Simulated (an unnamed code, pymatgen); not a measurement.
## MnAg₂PbO₄: how the pattern answers Mn on site 3 exchanged with Pb on site 1

Space group I-42m (no. 121), a = 5.2448 Å, c = 9.6319 Å.

| site | atom | x | y | z |
| --- | --- | --- | --- | --- |
| 2a | Pb | 0 | 0 | 0 |
| 4d | Ag | 0 | 1/2 | 1/4 |
| 2b | Mn | 1/2 | 1/2 | 0 |
| 8i | O | 0.1967 | 0.1967 | 0.3981 |

A made-up structure: cell and coordinates come from a PBE relaxation of a made-up starting structure.

Simulated with pymatgen: kinematic powder X-ray diffraction, neutral independent atoms without anomalous dispersion, Lorentz-polarisation factor of an unpolarised beam without monochromator; isotropic B of 0.16 Å² (Pb), 0.24 Å² (Ag), 0.32 Å² (Mn) and 0.4 Å² (O).

Radiation: X-rays of λ = 0.2066 Å; lines of intensity 0.1 or more. Sites are counted in the order of the table. The series: Mn on site 3 exchanged with Pb on site 1. At x = 0.4 the mixed sites hold 0.6 Pb, 0.4 Mn (multiplicity 2); 0.6 Mn, 0.4 Pb (multiplicity 2), and the other members scale with x.

The cell is held, so positions stay and only intensities move (strongest line of each pattern = 100).

| 2θ (°) | hkl | x = 0 | 0.02 | 0.08 | 0.4 |
| --- | --- | --- | --- | --- | --- |
| 2.46 | 002 | 0.9 | 0.9 | 0.9 | 0.9 |
| 2.57 | 101 | 18.3 | 16.6 | 12.1 | <0.1 |
| 3.19 | 110 | 0.6 | 0.6 | 0.6 | 0.6 |
| 4.03 | 112 | 100.0 | 100.0 | 100.0 | 100.0 |
| 4.32 | 103 | 8.4 | 7.8 | 6.0 | 0.5 |
| 4.51 | 200 | 29.1 | 29.1 | 29.1 | 29.1 |
| 4.92 | 004 | 11.6 | 11.6 | 11.6 | 11.6 |
| 5.14 | 202 | 0.1 | 0.1 | 0.1 | 0.1 |
| 5.20 | 211 | 11.8 | 10.9 | 8.6 | 1.0 |
| 5.86 | 114 | 0.3 | 0.3 | 0.3 | 0.3 |
| 6.25 | 213 | 6.0 | 5.6 | 4.3 | 0.4 |
| 6.39 | 220 | 16.4 | 16.4 | 16.4 | 16.4 |
| 6.55 | 105 | 3.4 | 3.2 | 2.5 | 0.3 |
| 6.68 | 204 | 29.0 | 29.0 | 29.0 | 29.0 |
| 6.84 | 222 | 0.3 | 0.3 | 0.3 | 0.3 |
| 6.89 | 301 | 3.7 | 3.5 | 2.8 | 0.5 |
| 7.55 | 312 | 34.2 | 34.2 | 34.2 | 34.2 |
| 7.71 | 303 | 1.5 | 1.3 | 1.0 | <0.1 |
| 7.96 | 215 | 2.8 | 2.5 | 1.9 | <0.1 |
| 8.04 | 116 | 14.1 | 14.1 | 14.1 | 14.1 |
| 8.06 | 224 | 12.7 | 12.7 | 12.7 | 12.7 |
| 8.24 | 321 | 2.1 | 1.9 | 1.4 | <0.1 |
| 8.65 | 206 | 0.3 | 0.3 | 0.3 | 0.3 |
| 8.68 | 314 | 0.4 | 0.4 | 0.4 | 0.4 |
| 8.90 | 107 | 1.3 | 1.2 | 0.9 | <0.1 |
| 8.94 | 323 | 2.7 | 2.5 | 2.0 | 0.2 |

Among lines that reach an intensity of 2 and stay in both lists, at x = 0.4 103 falls most (8.4 to 0.5). Each list is scaled to its own strongest line, so a change of that line moves all others; ratios of lines are what counts.

The contrast between Mn and Pb is 57 electrons for X-rays and 13.13 fm for neutrons (-3.73 and 9.405 fm).

**Question.** A further sample has I(112) = 100.00 and I(103) = 2.31. What is x?

The ratio I(112)/I(103) runs 11.891 at 0, 12.853 at 0.02, 16.529 at 0.08, 208.333 at 0.4. The sample's 43.290 interpolates to 0.202 on a logarithmic scale of the ratio; the value used was 0.25, and the gap shows how far the curve bends between the points.

The same ends with neutrons of λ = 1.909 Å (no thermal factor), 2θ from 10° to 75°, the lines of either list (24 at most); a dash means under 0.1:

```csv
2θ (°),hkl,x = 0,0.4
23.92,101,16.1,4.0
29.83,110,1.4,1.4
37.91,112,100.0,100.0
40.80,103,29.9,3.3
48.97,202,11.4,11.4
49.52,211,66.9,20.9
56.41,114,13.8,13.8
60.53,213,35.9,20.5
61.96,220,30.6,30.6
63.72,105,25.0,6.1
65.12,204,60.3,60.3
66.95,222,4.2,4.2
67.41,301,44.6,18.1
70.27,310,8.1,8.1
72.97,006,6.9,6.9
74.99,312,34.8,34.8
```

Measured cost of this study's runs, whether or not they are used above (MnAg2PbO4), all on 4 threads of Arm Neoverse V1, shared host:

| program | run | level | atoms | k-mesh | cutoff | runs | wall time |
| --- | --- | --- | --- | --- | --- | --- | --- |
| pymatgen | X-ray powder pattern | – | – | – | – | 5 | 1.7 s each |
| pymatgen | neutron powder pattern | – | – | – | – | 2 | 1.7 s each |
| unnamed code | cell relaxation | PBE, spin-polarised | 8 | 8×8×8 | 420 eV | 1 | 7.1 min |

[Logs are printed without paths, hosts, clocks, repeated set-up lines and the standing remarks that a program may print on its own settings, such as how far it seeks lower states.]

[A formula made up here can match a known compound.]
